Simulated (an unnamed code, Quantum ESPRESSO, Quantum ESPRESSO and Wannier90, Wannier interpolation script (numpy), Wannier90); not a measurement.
## 1T NiTe2 monolayer: intrinsic spin Hall effect

Aim: the intrinsic spin Hall conductivity of 1T NiTe2 monolayer and its change with filling.

Main program and level: Quantum ESPRESSO and Wannier90; PBE, plane waves, spinors with spin–orbit coupling; Wannier interpolation.

### 1. Starting point

The cell holds 3 atoms: 1 Ni and 2 Te. Its edges and angles: a = 3.595 Å, b = 3.595 Å, c = 16.020 Å, α = 90.0°, β = 90.0°, γ = 120.0°. own sheet built from covalent radii, 13 A of vacuum; start for a relaxation. Vacuum lies along c.

 

### 2. Coarse relaxation

The built sheet is only a guess, so atoms and in-plane cell are relaxed first, cheaply: no spin–orbit coupling and a coarse mesh. The height of the cell is held.

Input file input.yaml:

```yaml
crystal:
  lattice:
    - [3.59464, 0.0, 0.0]
    - [-1.79732, 3.11305, 0.0]
    - [0.0, 0.0, 16.02]
  atoms:
    - { symbol: Ni, position: [0.0, 0.0, 0.5] }
    - { symbol: Te, position: [0.33333333, 0.66666667, 0.59436716] }
    - { symbol: Te, position: [0.66666667, 0.33333333, 0.40563284] }
kpoints:
  mp_grid: { grid: [6, 6, 1] }
scf:
  occupations: { method: fermi_dirac, width: 0.05 }
  max_iter: 100
hamiltonian:
  xc: pbe
relax:
  adjacent_minimum: "off"
  f_tol: 0.05
  max_steps: 40
  cell: { fix: [c, alpha, beta] }
```

Launch:

```
$ dft run input.yaml --threads 4 --pin off --max-ram 10240MiB --backend cpu --events-out ev --progress --plain --runs-dir out
```

Numbers of over 12 decimals in the logs are rounded to 6 here.

The log of the run:

```text
Engine: dft, aarch64-unknown-linux-gnu
Pseudopotentials: kind: paw
Pseudopotential: Ni, paw, valence charge 18, recommended cutoff 420 eV (normal), Ni.paw
Pseudopotential: Te, paw, valence charge 16, recommended cutoff 420 eV (normal), Te.paw
Functional definition: PBE
  parameter kappa = 0.804
  parameter beta = 0.066725
  exchange = pbe_x(kappa = kappa, mu = beta*pi^2/3)
[...]
F+E_penalty+E_count = -19800.04899161 eV   max|allowed force component| = 1.852e-2 eV/Å   (the final SCF, on the basis selected at the relaxed cell)
  cell:  # Å, volume = 200.4302 Å³
    - [3.800888, 0, 0]
    - [-1.900444, 3.291665, 0]
    - [0, 0, 16.02]
  atoms:
    - { symbol: Ni, position: [0, 0, 0.500000] }
    - { symbol: Te, position: [0.333333, 0.666667, 0.584347] }
    - { symbol: Te, position: [0.666667, 0.333333, 0.415653] }
[key lines of the parts left out:]
SCF converged after 9 iterations
Free energy (F): -19800.048992 eV
Fermi energy:    1.396659 eV
P = ⅓ Tr σ = 0.0202 GPa (0.202 kbar)
```

Run time: 4.5 s. Hardware: 4 threads of Arm Neoverse V2, shared host; peak memory 0.49 GiB.

The steps of the relaxation:

| step | energy less that of the first step (eV) | largest force component (eV/Å) | pressure (GPa) | volume (Å³) |
| --- | --- | --- | --- | --- |
| 1 | 0.0000 | 0.0075 | 0.65 | 179.27 |
| 2 | -0.0277 | 0.0894 | 0.11 | 188.27 |
| 3 | -0.0814 | 0.0616 | 0.26 | 198.12 |
| 4 | -0.0758 | 0.0957 | -0.10 | 204.41 |
| 5 | -0.0823 | 0.0843 | -0.18 | 200.62 |
| 6 | -0.0831 | 0.0192 | 0.01 | 200.43 |
| 7* | -0.0852 | 0.0185 | 0.02 | 200.43 |

Relaxation steps marked * repeat the geometry before them on a plane-wave basis chosen anew for their cell, so energy and pressure can jump there. Relaxation step 4 was tried and not accepted.

The run keeps the 12 symmetry operations that it works with, so distortions that break them were not tested.

| cell as run | before | after | change |
| --- | --- | --- | --- |
| a (Å) | 3.595 | 3.801 | +5.7 % |
| b (Å) | 3.595 | 3.801 | +5.7 % |

The atoms that moved most (Å, along periodic axes as changes of fractional coordinates times the final cell, across vacuum about the mean position):

| atom | dx | dy | dz | length |
| --- | --- | --- | --- | --- |
| Te2 | 0.000 | 0.000 | -0.161 | 0.161 |
| Te3 | 0.000 | 0.000 | 0.161 | 0.161 |

The relaxed structure:

```cif
data_structure
_symmetry_space_group_name_H-M 'P 1'
_symmetry_Int_Tables_number 1
_cell_length_a 3.8009
_cell_length_b 3.8009
_cell_length_c 16.0200
_cell_angle_alpha 90.000
_cell_angle_beta 90.000
_cell_angle_gamma 120.000
_cell_volume 200.43
loop_
_atom_site_label
_atom_site_type_symbol
_atom_site_fract_x
_atom_site_fract_y
_atom_site_fract_z
_atom_site_occupancy
Ni1 Ni 0.00000 0.00000 0.50000 1
Te2 Te 0.33333 0.66667 0.58435 1
Te3 Te 0.66667 0.33333 0.41565 1
```

### 3. Relaxation

A finer mesh and a tighter force limit finish the relaxation; a new start also renews the basis for the changed cell.

Input file input.yaml:

```yaml
crystal:
  lattice:
    - [3.8008876698, 0.0, 0.0]
    - [-1.9004438349, 3.291665279, 0.0]
    - [0.0, 0.0, 16.02]
  atoms:
    - { symbol: Ni, position: [0.0, 0.0, 0.5] }
    - { symbol: Te, position: [0.3333333333, 0.6666666667, 0.5843468969] }
    - { symbol: Te, position: [0.6666666667, 0.3333333333, 0.4156531031] }
kpoints:
  mp_grid: { grid: [7, 7, 1] }
scf:
  occupations: { method: fermi_dirac, width: 0.05 }
  max_iter: 100
hamiltonian:
  xc: pbe
relax:
  adjacent_minimum: "off"
  f_tol: 0.01
  max_steps: 60
  cell: { fix: [c, alpha, beta] }
```

The log of the run:

```text
[...]
Crystal: 3 atoms, lattice volume = 200.430 Å³
Basis set: ecut = 420 eV, 3929 PW (Γ), exchange–correlation on 54×54×216 points (8 copies of the dense FFT grid, shifted against one another)
Bands: 30, of which v1, the nominal top of the filled ones, is band 25 counted from 1 (24 counted from 0)
Symmetry: 12 space group operations
[...]
k-points: 8 of 49
[...]
-0.000000      -0.000000       0.000000
  P = ⅓ Tr σ = 0.0019 GPa (0.019 kbar)
--- Relaxed structure (3 steps of the walk, 2 accepted, 1 SCFs on fresh bases) ---
[...]
cell:  # Å, volume = 200.6115 Å³
    - [3.802606, 0.0, 0]
    - [-1.901303, 3.293154, 0]
    - [0, 0, 16.02]
  atoms:
    - { symbol: Ni, position: [0, 0, 0.5] }
    - { symbol: Te, position: [0.333333, 0.666667, 0.584126] }
    - { symbol: Te, position: [0.666667, 0.333333, 0.415874] }
[key lines of the parts left out:]
SCF converged after 6 iterations
Free energy (F): -19800.090740 eV
Fermi energy:    1.286940 eV
```

Run time: 2.7 s. Hardware: 4 threads; peak memory 0.5 GiB.

Little changed from the start: no atom moved by 0.005 Å and no cell edge by 0.1 %.

The relaxations use PAW potentials, the runs below norm-conserving ones.

### 4. SCF on spinors

Without spin–orbit coupling the spin Hall conductivity of a non-magnetic crystal vanishes, so the run uses two-component states. It also sets the energy scale for the windows of the Wannier step.

Input file scf.in:

```
&control
  calculation = 'scf', prefix = 'w', outdir = './tmp', pseudo_dir = './pseudo'
/
&system
  ibrav = 0, nat = 3, ntyp = 2
  ecutwfc = 83
  occupations = 'smearing', smearing = 'fd', degauss = 0.003675
  nbnd = 59
  noncolin = .true., lspinorb = .true.
/
&electrons
  conv_thr = 1e-09, mixing_beta = 0.4, mixing_mode = 'plain', electron_maxstep = 100
/
CELL_PARAMETERS angstrom
 3.80260645 0.00000000 0.00000000
 -1.90130323 3.29315379 -0.00000000
 0.00000000 -0.00000000 16.02000000
ATOMIC_SPECIES
 Ni 1.0 Ni.upf
 Te 1.0 Te.upf
ATOMIC_POSITIONS crystal
 Ni 0.00000000 0.00000000 0.50000000
 Te 0.33333333 0.66666667 0.58412607
 Te 0.66666667 0.33333333 0.41587393
K_POINTS automatic
 6 6 1 0 0 0
```

Launch:

```
$ OMP_NUM_THREADS=1 mpirun -n 4 pw.x -nk 4 -in scf.in > scf.out
```

The log of the run:

```text
[excerpt: banner, timings and solver notes left out]
Program PWSCF v.7.5 starts
     bravais-lattice index     =            0
     lattice parameter (alat)  =       7.1859  a.u.
     unit-cell volume          =    1353.7938 (a.u.)^3
     number of atoms/cell      =            3
     number of atomic types    =            2
     number of electrons       =        50.00
     number of Kohn-Sham states=           59
     kinetic-energy cutoff     =      83.0000  Ry
     charge density cutoff     =     332.0000  Ry
     scf convergence threshold =      1.0E-09
     mixing beta               =       0.4000
     number of iterations used =            8  plain     mixing
     Exchange-correlation= PBE
                           (   1   4   3   4   0   0   0)
     Non magnetic calculation with spin-orbit
     celldm(1)=   7.185885  celldm(2)=   0.000000  celldm(3)=   0.000000
     celldm(4)=   0.000000  celldm(5)=   0.000000  celldm(6)=   0.000000
     crystal axes: (cart. coord. in units of alat)
               a(1) = (   1.000000   0.000000   0.000000 )
               a(2) = (  -0.500000   0.866025  -0.000000 )
               a(3) = (   0.000000  -0.000000   4.212900 )
     reciprocal axes: (cart. coord. in units 2 pi/alat)
               b(1) = (  1.000000  0.577350  0.000000 )
               b(2) = ( -0.000000  1.154701  0.000000 )
               b(3) = ( -0.000000  0.000000  0.237366 )
     PseudoPot. # 1 for Ni read from file:
     ./pseudo/Ni.upf
     Pseudo is Norm-conserving + core correction, Zval = 18.0
     Generated using ONCVPSP code by D. R. Hamann
     PseudoPot. # 2 for Te read from file:
     ./pseudo/Te.upf
     Pseudo is Norm-conserving + core correction, Zval = 16.0
     Generated using ONCVPSP code by D. R. Hamann
     atomic species   valence    mass     pseudopotential
     Ni               18.00     1.00000     Ni( 1.00)
     Te               16.00     1.00000     Te( 1.00)
     12 Sym. Ops., with inversion, found
   Cartesian axes
     site n.     atom                  positions (alat units)
         1        Ni     tau(   1) = (   0.0000000   0.0000000   2.1064499  )
         2        Te     tau(   2) = (  -0.0000000   0.5773503   2.4608646  )
         3        Te     tau(   3) = (   0.5000000   0.2886751   1.7520352  )
     number of k points=     7  Fermi-Dirac smearing, width (Ry)=  0.0037
                       cart. coord. in units 2pi/alat
        k(    1) = (   0.0000000   0.0000000   0.0000000), wk =   0.0277778
[... cut ...]
    -3.1898  -3.1898  -2.8981  -2.8981  -2.2049  -2.2049  -2.0674  -2.0674
    -1.5109  -1.5109  -0.7525  -0.7525  -0.2005  -0.2005  -0.1045  -0.1045
     0.8485   0.8485   1.6802   1.6802   2.2101   2.2101   6.1585   6.1587
     6.1869   6.1869   6.6786
          k = 0.1667 0.4811 0.0000 ( 17284 PWs)   bands (ev):
  -102.4181-102.4181 -64.2741 -64.2741 -62.0789 -62.0789 -62.0753 -62.0753
   -36.6218 -36.6218 -36.6214 -36.6214 -36.6036 -36.6036 -36.6021 -36.6021
   -35.1609 -35.1609 -35.1598 -35.1598 -35.1486 -35.1486 -35.1457 -35.1457
   -35.1347 -35.1347 -35.1326 -35.1326 -10.1409 -10.1409  -9.4336  -9.4336
    -4.1710  -4.1710  -3.2695  -3.2695  -2.4054  -2.4054  -1.8803  -1.8803
    -1.6597  -1.6597  -0.9030  -0.9030  -0.7433  -0.7433  -0.4704  -0.4704
    -0.0128  -0.0128   1.5985   1.5985   2.2509   2.2509   5.6401   5.6401
     6.8604   6.8605   7.4038
          k = 0.3333 0.5774 0.0000 ( 17226 PWs)   bands (ev):
  -102.4181-102.4181 -64.2740 -64.2740 -62.0788 -62.0788 -62.0753 -62.0753
   -36.6213 -36.6213 -36.6212 -36.6212 -36.6028 -36.6028 -36.6027 -36.6027
   -35.1597 -35.1597 -35.1596 -35.1596 -35.1484 -35.1484 -35.1463 -35.1463
   -35.1345 -35.1345 -35.1323 -35.1323  -9.5924  -9.5924  -9.5898  -9.5898
    -4.1077  -4.1077  -3.4232  -3.4232  -3.1574  -3.1574  -1.6924  -1.6924
    -1.5475  -1.5475  -1.3923  -1.3923  -0.8504  -0.8504  -0.3311  -0.3311
    -0.2634  -0.2634   1.6238   1.6238   1.7496   1.7496   5.8586   5.8586
     7.7493   7.7566   7.7566
     the Fermi energy is     1.4955 ev
!    total energy              =    -754.80294290 Ry
     estimated scf accuracy    <          5.6E-10 Ry
     smearing contrib. (-TS)   =      -0.00136026 Ry
     internal energy E=F+TS    =    -754.80158265 Ry
     The total energy is F=E-TS. E is the sum of the following terms:
     one-electron contribution =   -2364.69889704 Ry
     hartree contribution      =    1184.55477391 Ry
     xc contribution           =    -141.28866450 Ry
     ewald contribution        =     566.63120499 Ry
     convergence has been achieved in  12 iterations
     XML data file, charge density, pseudopotentials, collected wavefunctions
     Called by init_run:
     Called by electrons:
     Called by c_bands:
     Called by *egterg:
     Called by h_psi:
     General routines
     Parallel routines
=------------------------------------------------------------------------------=
   JOB DONE.
=------------------------------------------------------------------------------=
=------------------------------------------------------------------------------=
   JOB DONE.
=------------------------------------------------------------------------------=
```

This step gave:

- Fermi energy: 1.496 eV

The run, held to time reversal, converged; its Fermi energy lies at 1.50 eV on this program's zero.

### 5. Reference path

A path that lies mostly off the mesh serves as the test of the interpolation.

Input file bands.in:

```
&control
  calculation = 'bands', prefix = 'w', outdir = './tmp', pseudo_dir = './pseudo', verbosity = 'low'
/
&system
  ibrav = 0, nat = 3, ntyp = 2
  ecutwfc = 83
  occupations = 'smearing', smearing = 'fd', degauss = 0.003675
  nbnd = 59
  noncolin = .true., lspinorb = .true.
/
&electrons
  conv_thr = 1e-09, mixing_beta = 0.4, mixing_mode = 'plain', electron_maxstep = 100, diago_full_acc = .true.
/
CELL_PARAMETERS angstrom
 3.80260645 0.00000000 0.00000000
 -1.90130323 3.29315379 -0.00000000
 0.00000000 -0.00000000 16.02000000
ATOMIC_SPECIES
 Ni 1.0 Ni.upf
 Te 1.0 Te.upf
ATOMIC_POSITIONS crystal
 Ni 0.00000000 0.00000000 0.50000000
 Te 0.33333333 0.66666667 0.58412607
 Te 0.66666667 0.33333333 0.41587393
K_POINTS crystal_b
4
 0.00000000 0.00000000 0.00000000 10
 0.50000000 0.00000000 0.00000000 10
 0.33333333 0.33333333 0.00000000 10
 0.00000000 0.00000000 0.00000000 10
```

Launch:

```
$ OMP_NUM_THREADS=1 mpirun -n 4 pw.x -nk 4 -in bands.in > bands.out
```

The log of the run:

```text
[excerpt: banner, timings and solver notes left out]
[banner, memory and clock lines left out]
     bravais-lattice index     =            0
     lattice parameter (alat)  =       7.1859  a.u.
     unit-cell volume          =    1353.7938 (a.u.)^3
     number of atoms/cell      =            3
     number of atomic types    =            2
     number of electrons       =        50.00
     number of Kohn-Sham states=           59
     kinetic-energy cutoff     =      83.0000  Ry
     charge density cutoff     =     332.0000  Ry
     Exchange-correlation= PBE
[...]
-36.6254 -36.6254 -36.6230 -36.6230 -36.6068 -36.6068 -36.6005 -36.6005
   -35.1648 -35.1648 -35.1645 -35.1645 -35.1506 -35.1506 -35.1405 -35.1405
   -35.1396 -35.1396 -35.1343 -35.1343 -11.9137 -11.9137  -9.8979  -9.8979
    -3.4336  -3.4336  -2.3065  -2.3065  -2.2135  -2.2135  -0.9995  -0.9995
    -0.9697  -0.9697  -0.3314  -0.3314   0.4277   0.4277   1.5287   1.5287
     2.0617   2.0617   2.6317   2.6317   3.1225   3.1225   5.0790   5.0790
     5.5233   5.5233   6.1351
     XML data file, pseudopotentials, collected wavefunctions
```

### 6. States on the Wannier mesh

This interface needs every point of a uniform mesh, without symmetry, and many empty states for the outer window.

Input file nscf.in:

```
&control
  calculation = 'nscf', prefix = 'w', outdir = './tmp', pseudo_dir = './pseudo', verbosity = 'low'
/
&system
  ibrav = 0, nat = 3, ntyp = 2
  ecutwfc = 83
  occupations = 'smearing', smearing = 'fd', degauss = 0.003675
  nbnd = 122
  noncolin = .true., lspinorb = .true.
  nosym = .true., noinv = .true.
/
&electrons
  conv_thr = 1e-09, mixing_beta = 0.4, mixing_mode = 'plain', electron_maxstep = 100, diago_full_acc = .true.
/
CELL_PARAMETERS angstrom
 3.80260645 0.00000000 0.00000000
 -1.90130323 3.29315379 -0.00000000
 0.00000000 -0.00000000 16.02000000
ATOMIC_SPECIES
 Ni 1.0 Ni.upf
 Te 1.0 Te.upf
ATOMIC_POSITIONS crystal
 Ni 0.00000000 0.00000000 0.50000000
 Te 0.33333333 0.66666667 0.58412607
 Te 0.66666667 0.33333333 0.41587393
K_POINTS crystal
16
 0.0000000000 0.0000000000 0.0000000000 0.06250000
 0.0000000000 0.2500000000 0.0000000000 0.06250000
 0.0000000000 0.5000000000 0.0000000000 0.06250000
 ... (the rest of the uniform mesh)
```

Launch:

```
$ OMP_NUM_THREADS=1 mpirun -n 4 pw.x -nk 4 -in nscf.in > nscf.out
```

The log of the run:

```text
[excerpt: banner, timings and solver notes left out]
[banner, memory and clock lines left out]
     bravais-lattice index     =            0
     lattice parameter (alat)  =       7.1859  a.u.
     unit-cell volume          =    1353.7938 (a.u.)^3
     number of atoms/cell      =            3
     number of atomic types    =            2
     number of electrons       =        50.00
     number of Kohn-Sham states=          122
     kinetic-energy cutoff     =      83.0000  Ry
     charge density cutoff     =     332.0000  Ry
[...]
13.0283  13.0283  13.2344  13.2344  15.2111  15.2111  15.3852  15.3852
    15.5952  15.5952  15.9751  15.9751  16.3519  16.3519  16.6993  16.6993
    16.9830  16.9830  17.0453  17.0453  17.8166  17.8166  17.9841  17.9841
    18.6200  18.6200  18.7160  18.7160  19.3886  19.3886  19.5774  19.5774
    20.7210  20.7210
     the Fermi energy is     1.2993 ev
     (compare with:     1.4955 eV, computed in scf)
     XML data file, pseudopotentials, collected wavefunctions
```

### 7. Overlaps, projections and spin matrices

Overlaps between neighbouring points give spreads and the position operator; the spin matrices serve the spin current.

Input file pw2wan.in:

```
&inputpp
  outdir = './tmp', prefix = 'w', seedname = 'w'
  write_mmn = .true., write_amn = .true., write_spn = .true., spn_formatted = .true.
/
```

Launch:

```
$ OMP_NUM_THREADS=1 mpirun -n 4 pw2wannier90.x -in pw2wan.in > pw2wannier90.out
```

The log of the run:

```text
[excerpt: banner, timings and solver notes left out]
[banner, memory and clock lines left out]
     Reading nscf_save data
     ./tmp/w.save/
     IMPORTANT: XC functional enforced from input :
     Exchange-correlation= PBE
                           (   1   4   3   4   0   0   0)
     Any further DFT definition will be discarded
     Please, verify this is what you really want
     Reading collected, re-writing distributed wavefunctions
      Spin CASE ( non-collinear )
  Wannier mode is: standalone
  -----------------
  *** Reading nnkp
  -----------------
[...]
0.000000    0.000000    2.106450  2  1  1    1.000000
[... cut ...]
  *** Compute  A projections
  Number of local k points =       16
  AMN calculated
  ---------------
  *** Compute  M
  ---------------
  Number of local k points =       16
  MMN calculated
  ------------------
  *** Compute  Spin
  ------------------
  Number of local k points =       16
  SPIN calculated
  *** Orbital terms are not computed
  *** SHC terms are not computed
  ----------------
  *** Write bands
  ----------------
  *** Plot info is not printed
  *** Parity info is not printed
  ------------
  *** Stop pp
  ------------
     Internal routines:
     Internal routines:
```

[end of part 1 of 3]

[Logs and program files are shortened in this print: banners, set-up blocks, solver, clock and traceback lines can be left out without a mark of their own.]

[Logs are printed without paths, hosts, clocks, repeated set-up lines and the standing remarks that a program may print on its own settings, such as how far it seeks lower states.]

[Hosts, paths, dates, database ids (printed as entryN), source tags and the programs' standing remarks are cut or masked in the printed files.]

[Where a cell is said to come from a database of computed structures, the database is the Materials Project.]

[Lattice constants of own cells that a recipe calls measured were typed without a cited source.]
